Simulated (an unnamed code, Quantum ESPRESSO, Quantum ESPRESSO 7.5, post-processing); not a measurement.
**Ballistic transmission: Ru chain with one B atom in line**

Wanted: the transmission near the Fermi level and the conductance of this junction: Ru chain with one B atom in line.

Calculated with Quantum ESPRESSO 7.5; plane-wave DFT, PBE, GBRV ultrasoft pseudopotentials (cross-check by the unnamed code with PAW datasets).

Most raw output is cut from this account.

## Step 1: The structure

The cell holds 15 atoms: 14 Ru and 1 B. Its edges and angles: a = 7.500 Å, b = 7.500 Å, c = 33.021 Å, α = 90.0°, β = 90.0°, γ = 90.0°. Regions: left lead, 7 atoms (7 Ru); channel, 1 atom (1 B); right lead, 7 atoms (7 Ru). Vacuum lies along a and b. The structure is stacked along c, and the current runs across the ab planes.

## Step 2: Self-consistent run

One periodic cell holds a stretch of lead, the junction and more lead; the atoms stay as built.

Input file scf.in:

```
&control
  prefix = 'scf'
  outdir = './out'
  pseudo_dir = './pseudo'
  calculation = 'scf'
  tprnfor = .true.
/
&system
  ibrav = 0
  nat = 15
  ntyp = 2
  ecutwfc = 34
  ecutrho = 170
  occupations = 'smearing'
  smearing = 'mv'
  degauss = 0.01
/
&electrons
  conv_thr = 1e-07
  mixing_beta = 0.25
  electron_maxstep = 120
  mixing_mode = 'local-TF'
/
ATOMIC_SPECIES
  Ru  101.0700  ru_pbe_v1.2.uspp.F.UPF
  B   10.8100  b_pbe_v1.4.uspp.F.UPF
CELL_PARAMETERS angstrom
  7.50000000000000 0.00000000000000 0.00000000000000
  0.00000000000000 7.50000000000000 0.00000000000000
  0.00000000000000 0.00000000000000 33.02120000000000
ATOMIC_POSITIONS crystal
  Ru  0.500000000000 0.500000000000 0.000000000000
  Ru  0.500000000000 0.500000000000 0.068138044650
  Ru  0.500000000000 0.500000000000 0.136276089300
  Ru  0.500000000000 0.500000000000 0.204414133950
  Ru  0.500000000000 0.500000000000 0.272552178600
  Ru  0.500000000000 0.500000000000 0.340690223251
  Ru  0.500000000000 0.500000000000 0.408828267901
  B   0.500000000000 0.500000000000 0.465930977675
  Ru  0.500000000000 0.500000000000 0.523033687449
  Ru  0.500000000000 0.500000000000 0.591171732099
  Ru  0.500000000000 0.500000000000 0.659309776749
  Ru  0.500000000000 0.500000000000 0.727447821400
  Ru  0.500000000000 0.500000000000 0.795585866050
  Ru  0.500000000000 0.500000000000 0.863723910700
  Ru  0.500000000000 0.500000000000 0.931861955350
K_POINTS automatic
  1 1 3 0 0 0
```

Run with:

```
$ OMP_NUM_THREADS=1 mpirun -n 4 pw.x -nk 1 -in scf.in > scf.out
```

Numbers from this step:

| Property | Result |
| --- | --- |
| free energy | -37029.0847 eV |
| Fermi energy | -2.065 eV |

The run needed 31 iterations to bring the estimated error under 1e-07 Ry; the largest force on any atom, held or free, is 1.60 eV/Å.

## Step 3: Transmission with pwcond.x

prefixt takes both regions from one run: the lead from 0 to bdl, the scattering region from bdl to bds (units of alat). ikind = 1 puts the same lead on both sides. The program's T_tot counts both spins in a run without spin; the tables below give T per spin.

Input file cond.in:

```
&inputcond
  outdir = './out'
  prefixt = 'scf'
  tran_file = 'cond.dat'
  bdl = 0.6000000000
  bds = 4.4028266667
  ikind = 1
  ewind = 4.0
  epsproj = 1e-05
  nz1 = 7
  energy0 = 2.0
  denergy = -0.1
/
1
  0.00000000 0.00000000 1.00000000
41
```

Run with:

```
$ OMP_NUM_THREADS=1 mpirun -n 4 pwcond.x -in cond.in > cond.out
```

Numbers from this step:

```
lead channels at the Fermi level, one spin : 6
transmission at the Fermi level, one spin  : 2.921
conductance                                : 2.921 G₀
```

Per spin. Open channels against energy, zero at the Fermi level:

| energy (eV) | open channels |
| --- | --- |
| -2.00 | 3 |
| -1.90 | 3 |
| -1.70 | 1 |
| -1.60 | 3 |
| -1.40 | 3 |
| -1.30 | 5 |
| -1.20 | 6 |
| -1.00 | 6 |
| -0.90 | 6 |
| -0.80 | 6 |
| -0.60 | 6 |
| -0.50 | 6 |
| -0.30 | 6 |
| -0.20 | 6 |
| -0.10 | 6 |
| 0.00 | 6 |
| 0.10 | 6 |
| 0.20 | 4 |
| 0.30 | 4 |
| 0.50 | 4 |
| 0.60 | 4 |
| 0.80 | 4 |
| 0.90 | 4 |
| 1.00 | 4 |
| 1.20 | 4 |
| 1.30 | 4 |
| 1.40 | 4 |
| 1.60 | 4 |
| 1.70 | 3 |
| 1.90 | 3 |
| 2.00 | 3 |

Per spin. Table of transmission by energy, zero at the Fermi level:

| energy (eV) | transmission |
| --- | --- |
| -2.00 | 1.99 |
| -1.90 | 2.03 |
| -1.80 | 2.09 |
| -1.70 | 0.938 |
| -1.60 | 2.18 |
| -1.50 | 2.25 |
| -1.40 | 2.30 |
| -1.20 | 2.42 |
| -1.10 | 2.45 |
| -1.00 | 2.48 |
| -0.90 | 2.53 |
| -0.80 | 2.57 |
| -0.70 | 2.62 |
| -0.60 | 2.66 |
| -0.50 | 2.71 |
| -0.40 | 2.74 |
| -0.30 | 2.76 |
| -0.20 | 2.68 |
| -0.10 | 2.91 |
| 0.00 | 2.92 |
| 0.10 | 2.81 |
| 0.20 | 2.70 |
| 0.30 | 2.66 |
| 0.40 | 2.63 |
| 0.50 | 2.60 |
| 0.60 | 2.56 |
| 0.70 | 2.53 |
| 0.80 | 2.50 |
| 0.90 | 2.47 |
| 1.00 | 2.44 |
| 1.10 | 2.41 |
| 1.20 | 2.38 |
| 1.40 | 2.30 |
| 1.50 | 2.24 |
| 1.60 | 2.18 |
| 1.70 | 2.09 |
| 1.80 | 2.04 |
| 1.90 | 1.93 |
| 2.00 | 1.76 |

The run is unpolarised; a magnetic state was not tried, may lie lower and would change T.

At no point does T exceed the number of channels. That doesn't clear the run: at some energies its lead has fewer channels than the second code's.

## Step 4: The open system, with nz1 = 1

A sensitivity test on the input.

cond.w.in is the input of step 3 with these lines changed:

```diff
@@ -3,3 +3,3 @@
   prefixt = 'scf'
-  tran_file = 'cond.dat'
+  tran_file = 'cond.w.dat'
   bdl = 0.6000000000
@@ -9,3 +9,3 @@
   epsproj = 1e-05
-  nz1 = 7
+  nz1 = 1
   energy0 = 2.0
```

Run with:

```
$ OMP_NUM_THREADS=1 mpirun -n 4 pwcond.x -in cond.w.in > cond.w.out
```

The changed values were drawn from a wide range, not chosen for quality; the comparison shows what they did here together.

Beside the run it was changed from:

| quantity | this run | unchanged run | difference |
| --- | --- | --- | --- |
| transmission at the Fermi level, one spin | 2.804 | 2.921 | -0.12 |
| lead channels at the Fermi level, one spin | 6 | 6 | 0 |

Over all energies T moves by up to 1.1, at -1.7 eV, where the two runs count unlike lead channels.

The physical values in this table move by up to 4 %.

## Step 5: Cross-check with the unnamed code

As a check, the same structure is run in the unnamed code.

Level of this step: plane-wave DFT, PBE, unnamed-code PAW (unnamed code).

Input file input.yaml:

```yaml
crystal:
  lattice:
    - [7.5, 0.0, 0.0]
    - [0.0, 7.5, 0.0]
    - [0.0, 0.0, 33.0212]
  atoms:
    - { symbol: Ru, position: [0.5, 0.5, 0.0] }
    - { symbol: Ru, position: [0.5, 0.5, 0.0681380446] }
    - { symbol: Ru, position: [0.5, 0.5, 0.1362760893] }
    - { symbol: Ru, position: [0.5, 0.5, 0.204414134] }
    - { symbol: Ru, position: [0.5, 0.5, 0.2725521786] }
    - { symbol: Ru, position: [0.5, 0.5, 0.3406902233] }
    - { symbol: Ru, position: [0.5, 0.5, 0.4088282679] }
    - { symbol: B, position: [0.5, 0.5, 0.4659309777] }
    - { symbol: Ru, position: [0.5, 0.5, 0.5230336874] }
    - { symbol: Ru, position: [0.5, 0.5, 0.5911717321] }
    - { symbol: Ru, position: [0.5, 0.5, 0.6593097767] }
    - { symbol: Ru, position: [0.5, 0.5, 0.7274478214] }
    - { symbol: Ru, position: [0.5, 0.5, 0.795585866] }
    - { symbol: Ru, position: [0.5, 0.5, 0.8637239107] }
    - { symbol: Ru, position: [0.5, 0.5, 0.9318619554] }
kpoints:
  mp_grid: { grid: [1, 1, 4] }
hamiltonian:
  xc: pbe
scf:
  occupations: { method: fermi_dirac, width: 0.1 }
  convergence: { dr2_threshold: 1.0e-08 }
output:
  transmission:
    leads: [[0, 1]]
    e_range: [-2.0, 2.0]
    de: 0.05
    kmesh: [1, 1]
    reduced_basis: true
  write_potential: true
  write_density: true
  volumetric_format: npy
```

Run with:

```
$ dft run input.yaml --threads 4 --pin off --max-ram 8192MiB --backend cpu --events-out ev --progress --plain --runs-dir out
```

Elapsed: 43 s, on 4 threads; peak memory 3.5 GiB; 2.6 min of CPU time.

This step gave:

| Item | Value |
| --- | --- |
| free energy | -82398.4510 eV |
| energy at zero smearing | -82397.6277 eV |
| smearing term TS | 1.647 eV |
| Fermi energy | -2.103 eV |
| symmetry operations | 16 |
| transmission at the Fermi level, one spin | 2.817 |
| step of the lead's Hamiltonian over a period | 8.8 meV |

Per spin. Transmission against energy, zero at the Fermi level:

| energy (eV) | transmission |
| --- | --- |
| -2.00 | 2.01 |
| -1.90 | 2.05 |
| -1.80 | 2.10 |
| -1.70 | 2.15 |
| -1.55 | 2.23 |
| -1.45 | 2.29 |
| -1.35 | 2.34 |
| -1.25 | 2.40 |
| -1.15 | 2.44 |
| -1.05 | 2.47 |
| -0.90 | 2.53 |
| -0.80 | 2.57 |
| -0.70 | 2.61 |
| -0.60 | 2.64 |
| -0.50 | 2.67 |
| -0.40 | 2.70 |
| -0.25 | 2.74 |
| -0.15 | 2.78 |
| -0.05 | 2.82 |
| 0.00 | 2.82 |
| 0.05 | 2.80 |
| 0.15 | 2.73 |
| 0.25 | 2.66 |
| 0.40 | 2.62 |
| 0.50 | 2.60 |
| 0.60 | 2.57 |
| 0.70 | 2.54 |
| 0.80 | 2.51 |
| 0.90 | 2.48 |
| 1.05 | 2.45 |
| 1.15 | 2.42 |
| 1.25 | 2.39 |
| 1.35 | 2.36 |
| 1.45 | 2.32 |
| 1.55 | 2.27 |
| 1.70 | 2.16 |
| 1.80 | 2.09 |
| 1.90 | 1.97 |
| 2.00 | 1.80 |

Per spin. The open channels by energy, zero at the Fermi level:

| energy (eV) | open channels |
| --- | --- |
| -2.00 | 3 |
| -1.85 | 3 |
| -1.70 | 3 |
| -1.60 | 3 |
| -1.45 | 3 |
| -1.30 | 5 |
| -1.15 | 6 |
| -1.05 | 6 |
| -0.90 | 6 |
| -0.75 | 6 |
| -0.60 | 6 |
| -0.50 | 6 |
| -0.35 | 6 |
| -0.20 | 6 |
| -0.05 | 6 |
| 0.00 | 6 |
| 0.05 | 6 |
| 0.20 | 6 |
| 0.35 | 4 |
| 0.50 | 4 |
| 0.60 | 4 |
| 0.75 | 4 |
| 0.90 | 4 |
| 1.05 | 4 |
| 1.15 | 4 |
| 1.30 | 4 |
| 1.45 | 4 |
| 1.60 | 4 |
| 1.70 | 4 |
| 1.85 | 3 |
| 2.00 | 3 |

The unnamed code finds T = 2.82 against pwcond's 2.92.

## Step 6: All levels side by side

All levels:

| step | T at the Fermi level (per spin) | conductance (G0) | r.m.s. T(E) from the first | CPU time of the step (s) | peak memory (GiB) |
| --- | --- | --- | --- | --- | --- |
| unnamed code | 2.817 | - | 0 | 158.7 | 3.466 |
| pwcond | 2.921 | 2.921 | 0.1929 | - | - |
| pwcond, changed setting | 2.804 | 2.804 | 0.2925 | - | - |

Per spin. Transmission against energy, zero at the Fermi level:

| energy (eV) | unnamed code | pwcond | pwcond, changed setting |
| --- | --- | --- | --- |
| -2.00 | 2.01 | 1.99 | 1.88 |
| -1.90 | 2.05 | 2.03 | 1.11 |
| -1.80 | 2.10 | 2.09 | 1.98 |
| -1.70 | 2.15 | 0.938 | 2.07 |
| -1.60 | 2.20 | 2.18 | 2.12 |
| -1.50 | 2.26 | 2.25 | 2.18 |
| -1.40 | 2.31 | 2.30 | 2.24 |
| -1.20 | 2.42 | 2.42 | 2.35 |
| -1.10 | 2.46 | 2.45 | 2.40 |
| -1.00 | 2.49 | 2.48 | 2.46 |
| -0.90 | 2.53 | 2.53 | 2.51 |
| -0.80 | 2.57 | 2.57 | 2.57 |
| -0.70 | 2.61 | 2.62 | 2.61 |
| -0.60 | 2.64 | 2.66 | 2.66 |
| -0.50 | 2.67 | 2.71 | 2.69 |
| -0.40 | 2.70 | 2.74 | 2.65 |
| -0.30 | 2.72 | 2.76 | 2.74 |
| -0.20 | 2.75 | 2.68 | 2.80 |
| -0.10 | 2.80 | 2.91 | 2.89 |
| 0.00 | 2.82 | 2.92 | 2.80 |
| 0.10 | 2.77 | 2.81 | 2.67 |
| 0.20 | 2.68 | 2.70 | 2.59 |
| 0.30 | 2.65 | 2.66 | 1.56 |
| 0.40 | 2.62 | 2.63 | 2.50 |
| 0.50 | 2.60 | 2.60 | 2.46 |
| 0.60 | 2.57 | 2.56 | 2.44 |
| 0.70 | 2.54 | 2.53 | 2.41 |
| 0.80 | 2.51 | 2.50 | 2.39 |
| 0.90 | 2.48 | 2.47 | 2.36 |
| 1.00 | 2.46 | 2.44 | 2.32 |
| 1.10 | 2.43 | 2.41 | 2.28 |
| 1.20 | 2.41 | 2.38 | 2.23 |
| 1.40 | 2.34 | 2.30 | 2.10 |
| 1.50 | 2.29 | 2.24 | 2.03 |
| 1.60 | 2.24 | 2.18 | 1.94 |
| 1.70 | 2.16 | 2.09 | 1.83 |
| 1.80 | 2.09 | 2.04 | 1.69 |
| 1.90 | 1.97 | 1.93 | 1.49 |
| 2.00 | 1.80 | 1.76 | 1.16 |

## Step 7: By hand

G = 2.92 × 77.48 µS = 226 µS a cell, a resistance of 4.42 kΩ.

## Step 8: Results

```json
{
  "conductance from T at the Fermi level, a cell (G₀ = 2e²/h)": "2.92 G₀",
  "lead channels per spin": "6.00",
  "the same conductance by the unnamed code": "2.82 G₀"
}
```

**Reading.** The junction conducts 2.92 G₀ a cell at the Fermi level (PBE, GBRV ultrasoft). At the Fermi level the junction passes 49 % of what the leads offer. At the Fermi level pwcond and the unnamed code differ by 3.7 %, a close match. Over -2 to 2 eV, T lies between 0.94 and 2.9 per spin. pwcond's lead, cut out of the junction cell, has fewer channels than the unnamed code's near -1.7 eV, so its T is in doubt there. The geometry is as built, not relaxed, and the leads are short. The chain ran without spin polarisation; chains of d metals can be magnetic.

[Logs are printed without paths, hosts, clocks, repeated set-up lines and the standing remarks that a program may print on its own settings, such as how far it seeks lower states.]

[Hosts, paths, dates, database ids (printed as entryN), source tags and the programs' standing remarks are cut or masked in the printed files.]

[Maps of the electrostatic potential energy from the unnamed code leave out the sawtooth potential of an applied field or a dipole correction, so their vacuum need not be flat; planar profiles and work functions include it.]
